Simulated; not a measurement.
Computed results, one entry a study.

```cif
data_be
_symmetry_space_group_name_H-M 'P 1'
_symmetry_Int_Tables_number 1
_cell_length_a 2.2866
_cell_length_b 2.2866
_cell_length_c 64.0829
_cell_angle_alpha 90.000
_cell_angle_beta 90.000
_cell_angle_gamma 120.000
_cell_volume 290.17
loop_
_atom_site_label
_atom_site_type_symbol
_atom_site_fract_x
_atom_site_fract_y
_atom_site_fract_z
_atom_site_occupancy
Be1 Be 0.33333 0.66667 0.10923 1
Be2 Be 0.66667 0.33333 0.13719 1
Be3 Be 0.33333 0.66667 0.16515 1
Be4 Be 0.66667 0.33333 0.19311 1
Be5 Be 0.33333 0.66667 0.22107 1
Be6 Be 0.66667 0.33333 0.24903 1
Be7 Be 0.33333 0.66667 0.27698 1
Be8 Be 0.66667 0.33333 0.30494 1
Be9 Be 0.33333 0.66667 0.33290 1
Be10 Be 0.66667 0.33333 0.36086 1
Be11 Be 0.33333 0.66667 0.38882 1
Be12 Be 0.66667 0.33333 0.41677 1
Be13 Be 0.33333 0.66667 0.44473 1
Be14 Be 0.66667 0.33333 0.47269 1
Be15 Be 0.66667 0.33333 0.52731 1
Be16 Be 0.33333 0.66667 0.55527 1
Be17 Be 0.66667 0.33333 0.58323 1
Be18 Be 0.33333 0.66667 0.61118 1
Be19 Be 0.66667 0.33333 0.63914 1
Be20 Be 0.33333 0.66667 0.66710 1
Be21 Be 0.66667 0.33333 0.69506 1
Be22 Be 0.33333 0.66667 0.72302 1
Be23 Be 0.66667 0.33333 0.75097 1
Be24 Be 0.33333 0.66667 0.77893 1
Be25 Be 0.66667 0.33333 0.80689 1
Be26 Be 0.33333 0.66667 0.83485 1
Be27 Be 0.66667 0.33333 0.86281 1
Be28 Be 0.33333 0.66667 0.89077 1
_calc_subject 'Gap series from Be(0001) / 3.5 Å vacuum / Be(0001)'
_calc_method 'plane-wave DFT, PBEsol, PAW files; density and current solved under bias between two reservoirs (Landauer), atoms on ideal sites'
_calc_program 'unnamed code'
_calc_settings_of_one_run 'cutoff 420 eV, 10×10×1 k-mesh, Fermi-Dirac occupations, smearing width 0.1 eV, left face Be(0001), right face Be(0001), gap 3.5 A, plane to plane'
_calc_cost '4 runs, 100 s in all on 8 threads of Intel Xeon 6975P-C (Granite Rapids), shared host (the runs of this entry)'
_calc_notes 'The program’s warnings: xc potential rough in thin density.'
_calc_i_v_at_0p25_v_gap_3p5_a '0.02853 G0 per cell'
_calc_i_v_at_0p25_v_gap_4p5_a '0.001512 G0 per cell'
_calc_i_v_at_0p25_v_gap_5p5_a '6.56e-5 G0 per cell'
_calc_i_v_at_0p25_v_gap_6p5_a '2.78e-6 G0 per cell'
_calc_decay_constant_beta_over_all_gaps '3.08 Å⁻¹'
_calc_decay_constant_beta_between_the_two_widest_gaps '3.16 Å⁻¹'
_calc_apparent_barrier_2beta_2_8m_from_the_widest_gaps '9.52 eV'
```

[Logs are printed without paths, hosts, clocks, repeated set-up lines and the standing remarks that a program may print on its own settings, such as how far it seeks lower states.]

[Hosts, paths, dates, database ids (printed as entryN), source tags and the programs' standing remarks are cut or masked in the printed files.]
